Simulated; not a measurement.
# GeSe2 monolayer (2H) under uniaxial strain along the armchair direction, normal to a, with the width clamped

Wanted: the shifts of the zone-centre modes of GeSe2 monolayer (2H) with strain.

Method: DFT PBE, scalar-relativistic, plane waves, PAW; PAW set soft_1.

**1. The structure**

The cell holds 3 atoms: 1 Ge and 2 Se. Cell: a = 3.600 Å, b = 3.600 Å, c = 30.460 Å, α = 90.0°, β = 90.0°, γ = 120.0°. Vacuum lies along c. The height across the vacuum is the one that the program set for its solve, not the one typed.

**2. Relaxation**

The cell and atoms are relaxed, since residual forces and stress would shift the frequencies. The program lengthens the typed cell of 20.0 Å along the normal to 30.5 Å, as its cut-off of the electrostatics needs, and moves no atom.

input.yaml reads:

```yaml
crystal:
  lattice:
    - [3.6, 0.0, 0.0]
    - [-1.8, 3.11769, 0.0]
    - [0.0, 0.0, 20.0]
  atoms:
    - { symbol: Ge, position: [0.333333, 0.666667, 0.5] }
    - { symbol: Se, position: [0.666667, 0.333333, 0.58325] }
    - { symbol: Se, position: [0.666667, 0.333333, 0.41675] }
  periodic: [true, true, false]
kpoints:
  mp_grid: { grid: [15, 15, 1] }
hamiltonian:
  xc: pbe
  pseudopotentials: { kind: paw, paw: { folder: soft_1 } }
scf:
  occupations: { method: gaussian, width: 0.1 }
output:
  forces: true
  stress: true
  eigenvalues: true
  write_density: true
  write_potential: true
  elf: true
  volumetric_format: npy
relax:
  adjacent_minimum: "off"
  f_tol: 0.005
  max_steps: 80
  cell: { stress_2d_tol: 0.02 }
```

Run with:

```sh
$ dft run input.yaml --threads 4 --pin off --max-ram 16384MiB --backend cpu --events-out ev --progress --plain --runs-dir out
```

Numbers of over 12 decimals in the logs are rounded to 6 here.

The log of the run:

```text
Warning: crystal.periodic: the lattice vector that does not repeat stood 0.000° off the slab's normal, 20.000 Å along it as the deck builds it. The run solves the slab on a vector along the normal, 30.460 Å long, with every atom where it was (on the deck's vector they left 16.67 Å outside them, and the widest stretch free of ions among them is 1.67 Å). A fractional position that the run reports is one of the run's ce [...]
Warning: the atoms were moved onto the symmetric positions of the space group found under crystal.symmetry.tolerance 1.0e-5 (fractional; no operation is sought that the atoms, as they stand in a round, miss by more than twice it, and no atom is moved by as much as it), and the run uses the moved positions. Before a round's move an operation carried an atom to 4.80e-6 Å from where it should land, the largest such dist [...]
crystal.periodic: the lattice vector that does not repeat stood 0.000° off the slab's normal, 20.000 Å along it as the deck builds it. The run solves the slab on a vector along the normal, 30.460 Å long, with every atom where it was (on the deck's vector they left 16.67 Å outside them, and the widest stretch free of ions among them is 1.67 Å). A fractional position that the run reports is one of the run's cell, which [...]
Engine: dft, aarch64-unknown-linux-gnu
Pseudopotentials: kind: paw
Pseudopotential: Ge, paw, valence charge 14, recommended cutoff 420 eV (normal), soft_1/Ge.paw
Pseudopotential: Se, paw, valence charge 16, recommended cutoff 420 eV (normal), soft_1/Se.paw
Functional definition: PBE
  parameter kappa = 0.804
  parameter beta = 0.066725
  exchange = pbe_x(kappa = kappa, mu = beta*pi^2/3)
  correlation = pbe_c(beta = beta)
Crystal: 3 atoms, lattice volume = 341.873 Å³
Basis set: ecut = 420 eV, 6569 PW (Γ), exchange–correlation on 50×50×432 points (8 copies of the dense FFT grid, shifted against one another)
Bands: 28, of which v1, the nominal top of the filled ones, is band 23 counted from 1 (22 counted from 0)
Symmetry: 12 space group operations
Space group: P-6m2 (ITA 187), of the structure as read, at distance tolerance 7.0e-5 Å
k-points: 27 of 225 (time reversal used)
Non-local potential: Ge, projectors of the file, l = 0: 2, l = 1: 2, l = 2: 3, l = 3: 1
Non-local potential: Se, projectors of the file, l = 0: 2, l = 1: 2, l = 2: 3, l = 3: 1
PAW form: soft (Blöchl's): semilocal exchange-correlation on the pseudo side does not see the compensation charge
PAW one-centre angular grid: Ge, 590 points (default); XC on 64 Gauss nodes
PAW one-centre angular grid: Se, 590 points (default); XC on 64 Gauss nodes
Initial density: superposition of atomic densities (neutral atoms: chi_scale 0, normalization atom)
Initial wavefunctions: pseudopotential atomic-orbital guess
Functional: x = pbe(κ = 0.804, μ = 0.219515), c = pbe(β = 0.066725)
iter 1 solved again at ethr=1.39e-3 eV; its pass at ethr=3.10e-3 eV (dr2=6.40e-1 eV) is discarded
SCF iter   1: F=—  HF=-15232.809921 eV  |F-HF|=—  |Δ(HF+E_count)|=         —  Δρ=1.31e-2  dr2=6.43e-1  ethr=1.39e-3  ⟨swp⟩=1.6  Hψ=5492  notcnv=0
preconditioner: auto → LDOS  [metal: Δε(μ)=0.026 eV  Ē_g=9.621 eV  σ=0.100 eV  W_gap=0.15  n_scr=18 (ndim 8)  ℏωp=8.0 eV  f_vac=0.764  D(μ)=1.61/eV (n_scr^D=8)  β→1.0]
SCF iter   2: F=—  HF=-15232.691101 eV  |F-HF|=—  |Δ(HF+E_count)|=   1.19e-1  Δρ=4.21e-3  dr2=1.03e-1  ethr=1.39e-3  ⟨swp⟩=3.8  Hψ=1498  notcnv=0
SCF iter   3: F=—  HF=-15232.662524 eV  |F-HF|=—  |Δ(HF+E_count)|=   2.86e-2  Δρ=8.29e-4  dr2=4.23e-3  ethr=2.23e-4  ⟨swp⟩=3.3  Hψ=1830  notcnv=0  defer=13
SCF iter   4: F=—  HF=-15232.660624 eV  |F-HF|=—  |Δ(HF+E_count)|=   1.90e-3  Δρ=2.63e-4  dr2=2.59e-4  ethr=9.19e-6  ⟨swp⟩=2.8  Hψ=1355  notcnv=0  defer=13
SCF iter   5: F=—  HF=-15232.660461 eV  |F-HF|=—  |Δ(HF+E_count)|=   1.63e-4  Δρ=7.67e-5  dr2=1.72e-5  ethr=5.62e-7  ⟨swp⟩=3.2  Hψ=1399  notcnv=0  defer=13
SCF iter   6: F=—  HF=-15232.660528 eV  |F-HF|=—  |Δ(HF+E_count)|=   6.75e-5  Δρ=2.75e-5  dr2=4.49e-6  ethr=3.75e-8  ⟨swp⟩=3.3  Hψ=1512  notcnv=0  defer=13
SCF iter   7: F=—  HF=-15232.660530 eV  |F-HF|=—  |Δ(HF+E_count)|=   1.69e-6  Δρ=6.61e-6  dr2=1.58e-7  ethr=9.77e-9  ⟨swp⟩=3.8  Hψ=1603  notcnv=0  defer=13
iter 8 did not close the SCF: its close was put off until two iterations running show no level that it waits for move by more than its bar (scf_convergence_deferred on its scf_iter line)
SCF iter   8: F=-15232.660530 eV  HF=-15232.660530 eV  |F-HF|=1.84e-8  |Δ(HF+E_count)|=   7.79e-8  Δρ=1.27e-6  dr2=6.76e-9  ethr=2.17e-10  ⟨swp⟩=19.8  Hψ=6678  notcnv=0
iter 9 did not close the SCF: its close was put off until two iterations running show no level that it waits for move by more than its bar (scf_convergence_deferred on its scf_iter line)
SCF iter   9: F=-15232.660530 eV  HF=-15232.660530 eV  |F-HF|=1.81e-9  |Δ(HF+E_count)|=   2.05e-8  Δρ=2.65e-7  dr2=2.16e-10  ethr=1.47e-11  ⟨swp⟩=8.8  Hψ=5024  notcnv=0
SCF iter  10: F=-15232.660530 eV  HF=-15232.660530 eV  |F-HF|=7.46e-10  |Δ(HF+E_count)|=   1.57e-9  Δρ=8.26e-8  dr2=1.77e-11  ethr=1.00e-12  ⟨swp⟩=7.0  Hψ=4588  notcnv=0
SCF 1 converged in 10 iterations: F = -15232.660530 eV  dr2 = 1.77e-11
  greatest PAW one-centre occupation: 1.000 electrons in one spin orbital (limit 2), on the Se atom at site 1 (counted from 0), in its partial waves of l = 2
relax step   1: F+E_penalty+E_count = -15232.66053001 eV  Δ(F+E_penalty+E_count) = +0.000e0 eV  max|allowed force component| = 1.102e-1 eV/Å  Δτ_max = 0.0000 Å  P = -1.409 N/m  Ω = 341.873 Å³  fix = [c, alpha, beta]  reactions: c -0.000 N/m  (10 SCF iters, dr2 threshold 1.00e-7 eV, accepted)
Crystal: 3 atoms, lattice volume = 327.600 Å³
Basis set: ecut = 420 eV, 6347 PW (Γ), exchange–correlation on 50×50×432 points (8 copies of the dense FFT grid, shifted against one another)
Initial density: handed on by an earlier stage of this run
Initial wavefunctions: those handed on with the density
iter 1 solved again at ethr=2.42e-5 eV; its pass at ethr=3.10e-3 eV (dr2=1.11e-2 eV) is discarded
SCF iter   1: F=—  HF=-15232.663983 eV  |F-HF|=—  |Δ(HF+E_count)|=         —  Δρ=1.55e-3  dr2=1.22e-2  ethr=2.42e-5  ⟨swp⟩=3.0  Hψ=4782  notcnv=0
preconditioner: auto → LDOS  [metal: Δε(μ)=0.037 eV  Ē_g=9.458 eV  σ=0.100 eV  W_gap=0.21  n_scr=18 (ndim 8)  ℏωp=8.2 eV  f_vac=0.761  D(μ)=2.27/eV (n_scr^D=10)  β→1.0]
SCF iter   2: F=—  HF=-15232.661618 eV  |F-HF|=—  |Δ(HF+E_count)|=   2.36e-3  Δρ=9.23e-4  dr2=4.50e-3  ethr=2.42e-5  ⟨swp⟩=2.5  Hψ=1478  notcnv=0
[...]
iter 1 solved again at ethr=8.89e-6 eV; its pass at ethr=3.10e-3 eV (dr2=4.09e-3 eV) is discarded
SCF iter   1: F=—  HF=-15232.678548 eV  |F-HF|=—  |Δ(HF+E_count)|=         —  Δρ=1.04e-3  dr2=4.34e-3  ethr=8.89e-6  ⟨swp⟩=3.0  Hψ=4524  notcnv=0
preconditioner: auto → LDOS  [insulator: Δε(μ)=0.182 eV  Ē_g=9.489 eV  σ=0.100 eV  W_gap=0.80  n_scr=18 (ndim 8)  ℏωp=8.1 eV  f_vac=0.766  D(μ)=1.15/eV (n_scr^D=6)  ε∞_Penn≈1.7  β→1.0]
SCF iter   2: F=—  HF=-15232.678052 eV  |F-HF|=—  |Δ(HF+E_count)|=   4.96e-4  Δρ=5.74e-4  dr2=2.80e-3  ethr=8.89e-6  ⟨swp⟩=2.9  Hψ=1582  notcnv=0
SCF iter   3: F=—  HF=-15232.677425 eV  |F-HF|=—  |Δ(HF+E_count)|=   6.27e-4  Δρ=1.11e-4  dr2=1.24e-4  ethr=6.08e-6  ⟨swp⟩=3.3  Hψ=1443  notcnv=0
SCF iter   4: F=—  HF=-15232.677408 eV  |F-HF|=—  |Δ(HF+E_count)|=   1.70e-5  Δρ=2.64e-5  dr2=2.27e-6  ethr=2.70e-7  ⟨swp⟩=3.2  Hψ=1258  notcnv=0
SCF iter   5: F=—  HF=-15232.677461 eV  |F-HF|=—  |Δ(HF+E_count)|=   5.30e-5  Δρ=9.58e-6  dr2=2.95e-7  ethr=4.94e-9  ⟨swp⟩=3.0  Hψ=1357  notcnv=0
SCF iter   6: F=—  HF=-15232.677461 eV  |F-HF|=—  |Δ(HF+E_count)|=   8.24e-8  Δρ=2.91e-6  dr2=1.97e-8  ethr=6.40e-10  ⟨swp⟩=2.9  Hψ=1263  notcnv=0
SCF iter   7: F=—  HF=-15232.677461 eV  |F-HF|=—  |Δ(HF+E_count)|=   4.55e-8  Δρ=6.34e-7  dr2=1.51e-9  ethr=4.28e-11  ⟨swp⟩=3.4  Hψ=1579  notcnv=0
SCF iter   8: F=—  HF=-15232.677461 eV  |F-HF|=—  |Δ(HF+E_count)|=   2.19e-9  Δρ=1.29e-7  dr2=3.19e-11  ethr=3.28e-12  ⟨swp⟩=2.9  Hψ=1557  notcnv=0
SCF iter   9: F=-15232.677461 eV  HF=-15232.677461 eV  |F-HF|=3.64e-11  |Δ(HF+E_count)|=  6.22e-10  Δρ=2.67e-8  dr2=1.73e-12  ethr=1.00e-12  ⟨swp⟩=11.3  Hψ=4809  notcnv=0
SCF 3 converged in 9 iterations: F = -15232.677461 eV  dr2 = 1.73e-12
relax step   3: F+E_penalty+E_count = -15232.67746098 eV  Δ(F+E_penalty+E_count) = -1.693e-2 eV  max|allowed force component| = 4.911e-2 eV/Å  Δτ_max = 0.0217 Å  P = -0.746 N/m  Ω = 334.954 Å³  energy of the carried Pulay correction = +1.784e-4 eV  fix = [c, alpha, beta]  reactions: c -0.000 N/m  (9 SCF iters, accepted)
[...]
relax step   4: F+E_penalty+E_count = -15232.68160941 eV  Δ(F+E_penalty+E_count) = -4.148e-3 eV  max|allowed force component| = 3.048e-2 eV/Å  Δτ_max = 0.0020 Å  P = +0.212 N/m  Ω = 328.023 Å³  energy of the carried Pulay correction = +3.609e-4 eV  fix = [c, alpha, beta]  reactions: c +0.000 N/m  (6 SCF iters, dr2 threshold 3.00e-7 eV, accepted)
[...]
relax step   5: F+E_penalty+E_count = -15232.68192648 eV  Δ(F+E_penalty+E_count) = -3.171e-4 eV  max|allowed force component| = 2.265e-4 eV/Å  Δτ_max = 0.0019 Å  P = +0.020 N/m  Ω = 329.262 Å³  energy of the carried Pulay correction = +3.280e-4 eV  fix = [c, alpha, beta]  reactions: c +0.000 N/m  (4 SCF iters, dr2 threshold 6.35e-8 eV, accepted)
Basis set: ecut = 420 eV, 6371 PW (Γ), exchange–correlation on 48×48×432 points (8 copies of the dense FFT grid, shifted against one another)
Initial wavefunctions: pseudopotential atomic-orbital guess (no wavefunctions were taken with the density)
iter 1 solved again at ethr=2.68e-7 eV; its pass at ethr=3.10e-3 eV (dr2=1.23e-4 eV) is discarded
SCF iter   1: F=—  HF=-15232.681575 eV  |F-HF|=—  |Δ(HF+E_count)|=         —  Δρ=1.22e-5  dr2=1.64e-7  ethr=2.68e-7  ⟨swp⟩=5.2  Hψ=6887  notcnv=0
preconditioner: auto → LDOS  [insulator: Δε(μ)=0.164 eV  Ē_g=9.570 eV  σ=0.100 eV  W_gap=0.72  n_scr=18 (ndim 8)  ℏωp=8.2 eV  f_vac=0.765  D(μ)=1.00/eV (n_scr^D=6)  ε∞_Penn≈1.7  β→1.0]
SCF iter   2: F=—  HF=-15232.681607 eV  |F-HF|=—  |Δ(HF+E_count)|=   3.17e-5  Δρ=2.70e-6  dr2=5.75e-8  ethr=3.57e-10  ⟨swp⟩=4.0  Hψ=1912  notcnv=0
SCF iter   3: F=—  HF=-15232.681607 eV  |F-HF|=—  |Δ(HF+E_count)|=   1.67e-8  Δρ=1.47e-6  dr2=1.26e-8  ethr=1.25e-10  ⟨swp⟩=2.9  Hψ=1474  notcnv=0
SCF iter   4: F=—  HF=-15232.681607 eV  |F-HF|=—  |Δ(HF+E_count)|=   5.26e-9  Δρ=3.26e-7  dr2=8.67e-10  ethr=2.73e-11  ⟨swp⟩=3.7  Hψ=1722  notcnv=0
SCF iter   5: F=—  HF=-15232.681607 eV  |F-HF|=—  |Δ(HF+E_count)|=   1.36e-9  Δρ=7.01e-8  dr2=1.82e-11  ethr=1.89e-12  ⟨swp⟩=2.6  Hψ=1434  notcnv=0
SCF iter   6: F=-15232.681607 eV  HF=-15232.681607 eV  |F-HF|=2.24e-10  |Δ(HF+E_count)|=  2.26e-10  Δρ=1.74e-8  dr2=1.53e-12  ethr=1.00e-12  ⟨swp⟩=13.3  Hψ=4783  notcnv=0
SCF 6 converged in 6 iterations: F = -15232.681607 eV  dr2 = 1.53e-12
relax step   6: F+E_penalty+E_count = -15232.68160698 eV  Δ(F+E_penalty+E_count) = +3.195e-4 eV  max|allowed force component| = 1.596e-5 eV/Å  Δτ_max = 0.0000 Å  P = +0.019 N/m  Ω = 329.262 Å³  fix = [c, alpha, beta]  reactions: c +0.000 N/m  stress off target by 1.90e-2 N/m on what of the cell is left free  SCF on the basis re-selected at this cell (its energy is not comparable with the rows above)  (6 SCF iters)
basis re-selected at this cell: Δ(F+E_penalty+E_count) = +3.195e-4 eV, ΔP = -0.001 N/m vs the last step (what re-selecting the basis moved, of the pressure what is left beyond the Pulay correction that the steps carried, after the strain that the cell walked since its last selection, with what the two solves' SCF thresholds leave and, on support functions, any second-order correction that the steps lacked; it is no measure of the basis error at this ecutwfc). The dense FFT grid was sized anew with the basis: this SCF ran on 24×24×216 points, the steps before it on 25×25×216, so part of this shift can come from that change (see relax.cell in the input reference). [rest of the remark cut]
SCF converged after 6 iterations
Free energy (F): -15232.681607 eV
Harris-Foulkes:  -15232.681607 eV  (|F-HF|=2.24e-10)
Internal energy: -15232.676623 eV  (E = F + TS)
E sigma→0 (E₀):  -15232.679115 eV
Entropy (-TS):   -0.004984 eV (-1.661 meV/atom)
Fermi energy:    -5.561195 eV
--- Per-component energies (eV) ---
  E_band       = -1542.892112
  E_kinetic    = 311.526149
  E_local      = -111926.378375  (includes V_loc(G=0)·N_el)
  E_nonlocal   = -490.529923
  E_hartree    = 55737.207936
  E_xc         = -240.149657
  E_vxc        = -243.548678  (∫ρ·V_xc dr)
  E_paw        = -6273.761322  (= ΣΔE_a)
  E_vpaw       = -668.376572  (= ΣTr[D̂ρ^β])
  E_aug_tail   = -0.000722  (compensation charges beyond the density's cutoff)
  E_ewald      = 47649.409291
  E_smearing   = -0.004984  (= −TS)
  E_closure    = 0.000000  (closes the sum)
  Σ components = -15232.681607   (vs F -15232.681607, Δ=0.00e0)
--- Forces (eV/Å), atoms counted from 1 ---
  atom   1  Ge    -0.00000000    -0.00000000     0.00000000
  atom   2  Se    -0.00000000    -0.00000000    -0.00001596
  atom   3  Se    -0.00000000    -0.00000000     0.00001596
  max |Σ_I F_I| component: 8.21e-17 eV/Å
--- 2D stress c σ (N/m, compression-positive) ---
        0.019000      -0.000000       0.000000
        0.000000       0.019000       0.000000
        0.000000       0.000000       0.000000
  P = ½ c Tr σ = 0.0190 N/m
--- Band table (eV; the first three rows and the last of 27) ---
  k-point 0: bands = [... 19 lower, -6.0109, -6.0109, -5.0073, -5.0073, -4.9209, -1.6004 (-1.6004°), -1.6004 (-1.6004°), -1.4671, ... 1 higher]
  k-point 1: bands = [... 19 lower, -6.6541, -6.1275, -5.3852, -5.0661, -4.4949, -1.7907 (-1.7907°), -1.4833 (-1.4833°), -1.1867, ... 1 higher]
  k-point 2: bands = [... 19 lower, -7.6796, -6.4218, -6.1862, -5.2250, -4.1726, -2.1001, -1.2141 (-1.2141°), -0.6995, ... 1 higher]
  k-point 26: bands = [... 19 lower, -9.7516, -9.1680, -8.3334, -5.8946, -5.3361, -3.4114, -0.2875, 0.3995, ... 1 higher]
  ° read free of the cell's end (the report's vacuum.weakly_bound_levels)
--- Relaxed structure (5 steps of the walk, 4 accepted, 1 SCFs on fresh bases) ---
  F+E_penalty+E_count = -15232.68160698 eV   max|allowed force component| = 1.596e-5 eV/Å   (the final SCF, on the basis selected at the relaxed cell)
  cell:  # Å, volume = 329.2617 Å³
    - [3.532973, 0.0, 0.0]
    - [-1.766487, 3.059645, 0.0]
    - [0.0, 0.0, 30.46]
  atoms:
    - { symbol: Ge, position: [0.333333, 0.666667, 0.328299] }
    - { symbol: Se, position: [0.666667, 0.333333, 0.383671] }
    - { symbol: Se, position: [0.666667, 0.333333, 0.272928] }
```

It took 49 s on 4 threads of Arm Neoverse V1, shared host; peak memory 0.75 GiB.

The steps of the relaxation:

```
step  energy less that of the first step (eV)  largest force component (eV/Å)  volume (Å³)
   1                                   0.0000                          0.1102       341.87
   2                                  -0.0003                          0.3988       327.60
   3                                  -0.0169                          0.0491       334.95
   4                                  -0.0211                          0.0305       328.02
   5                                  -0.0214                          0.0002       329.26
  6*                                  -0.0211                          0.0000       329.26
```

Relaxation steps marked * repeat the geometry before them on a plane-wave basis chosen anew for their cell, so energy and pressure can jump there. Relaxation step 2 was tried and not accepted.

The run keeps the 12 symmetry operations that it works with, so distortions that break them were not tested.

```
cell as run  before  after  change
      a (Å)   3.600  3.533  -1.9 %
      b (Å)   3.600  3.533  -1.9 %
```

The atoms that moved most (Å, along periodic axes as changes of fractional coordinates times the final cell, across vacuum about the mean position):

```
atom     dx     dy      dz  length
 Se2  0.000  0.000   0.022   0.022
 Se3  0.000  0.000  -0.022   0.022
```

Final coordinates:

```xyz
3
Lattice="3.5330 0.0000 0.0000 -1.7665 3.0596 0.0000 0.0000 0.0000 30.4600" Properties=species:S:1:pos:R:3
Ge    0.0000    2.0398   10.0000
Se    1.7665    1.0199   11.6866
Se    1.7665    1.0199    8.3134
```

This step gave:

| Quantity | Value |
| --- | --- |
| gap on the k-mesh | 0 eV |
| area per atom | 3.603 Å² |

Electrostatic potential energy in the ac plane at fractional y = 0.333, with atoms of Se within 0.2 Å of it. With pseudopotentials it is smooth inside the atoms' cores, unlike the true potential.

Ten even steps from '_' (-18 eV) to '@' (0 eV), each cell a mean:
```
@@@@@@@@@@@@@@@@@@@@@@@@@@@@
@@@@@@@@@@@@@@@@@@@@@@@@@@@@
@@@@@@@@@@@@@@@@@@@@@@@@@@@@
@@@@@@@@@@@@@@@@@@@@@@@@@@@@
@@@@@@@@@@@@@@@@@@@@@@@@@@@@
@@@@@@@@@@@@@@@@@@@@@@@@@@@@
@@@@@@@@@@@@@@@@@@@@@@@@@@@@
@@@@@@@@@@@@@@@@@@@@@@@@@@@@
@@@@@@@@@@@@@@@@@@@@@@@@@@@@
@@@@@@@@@@@@@@@@@@@@@@@@@@@@
@@@@@@@@@@@@@@@@@@@@@@@@@@@@
@@@@@@@@@@@@@@@@@@@@@@@@@@@@
@@@@@@@@@@@@@@@@@@@@@@@@@@@@
@@@@@@@@@@@@@@%%%%%%%%%%@@@@
##%%%%%%##++..__==**++::__--
****++******++==--------==**
**++++++****++==========++**
##%%%%%%##++..__==**++..__::
@@@@@@@@@@@@%%%%########%%@@
@@@@@@@@@@@@@@@@@@@@@@@@@@@@
@@@@@@@@@@@@@@@@@@@@@@@@@@@@
@@@@@@@@@@@@@@@@@@@@@@@@@@@@
@@@@@@@@@@@@@@@@@@@@@@@@@@@@
@@@@@@@@@@@@@@@@@@@@@@@@@@@@
```
Columns run along a (3.5 Å; values clipped at the 3rd and 97th percentile), rows up along c (30.5 Å). Atoms in or near the plane, at fractional coordinates: Se at (0.67, 0.38), Se at (0.67, 0.27).

Valence density in the ac plane at fractional y = 0.333, with atoms of Se within 0.2 Å of it. It is the smooth field of the valence electrons, not physical close to the nuclei.

Ten steps, logarithmic in the rise over the least value, from '0' (0 e/Å³) to '9' (24 e/Å³), each cell a mean:
```
00000000000000
00000000000000
00000000000000
00000000000000
00000000000000
00000000000000
00000000000000
00000000000000
00000000000000
00000000000000
00000000000000
00000000000000
00000000000000
00000000111000
10001125899632
11111122344221
11111112233221
10001125899632
00000001111100
00000000000000
00000000000000
00000000000000
00000000000000
00000000000000
```
Columns run along a (3.5 Å), rows up along c (30.5 Å). Atoms in or near the plane, at fractional coordinates: Se at (0.67, 0.38), Se at (0.67, 0.27).

ELF in the ac plane at fractional y = 0.333, with atoms of Se within 0.2 Å of it. It is the smooth field of the valence electrons, not physical close to the nuclei.

Ten even steps from '0' (0.00) to '9' (0.78), each cell a mean:
```
00000000000000
00000000000000
00000000000000
00000000000000
00000000000000
00000000000000
00000000000000
00000000000000
00000000000000
00000000000000
00000000000000
00000000000000
00000000111000
20002468899875
73125899655899
54445666656676
54445666555666
73126998645899
31002578999986
00000001111100
00000000000000
00000000000000
00000000000000
00000000000000
```
Columns run along a (3.5 Å), rows up along c (30.5 Å). Atoms in or near the plane, at fractional coordinates: Se at (0.67, 0.38), Se at (0.67, 0.27).

(Continued in part 2 of 3.)

[Logs are printed without paths, hosts, clocks, repeated set-up lines and the standing remarks that a program may print on its own settings, such as how far it seeks lower states.]

[Hosts, paths, dates, database ids (printed as entryN), source tags and the programs' standing remarks are cut or masked in the printed files.]
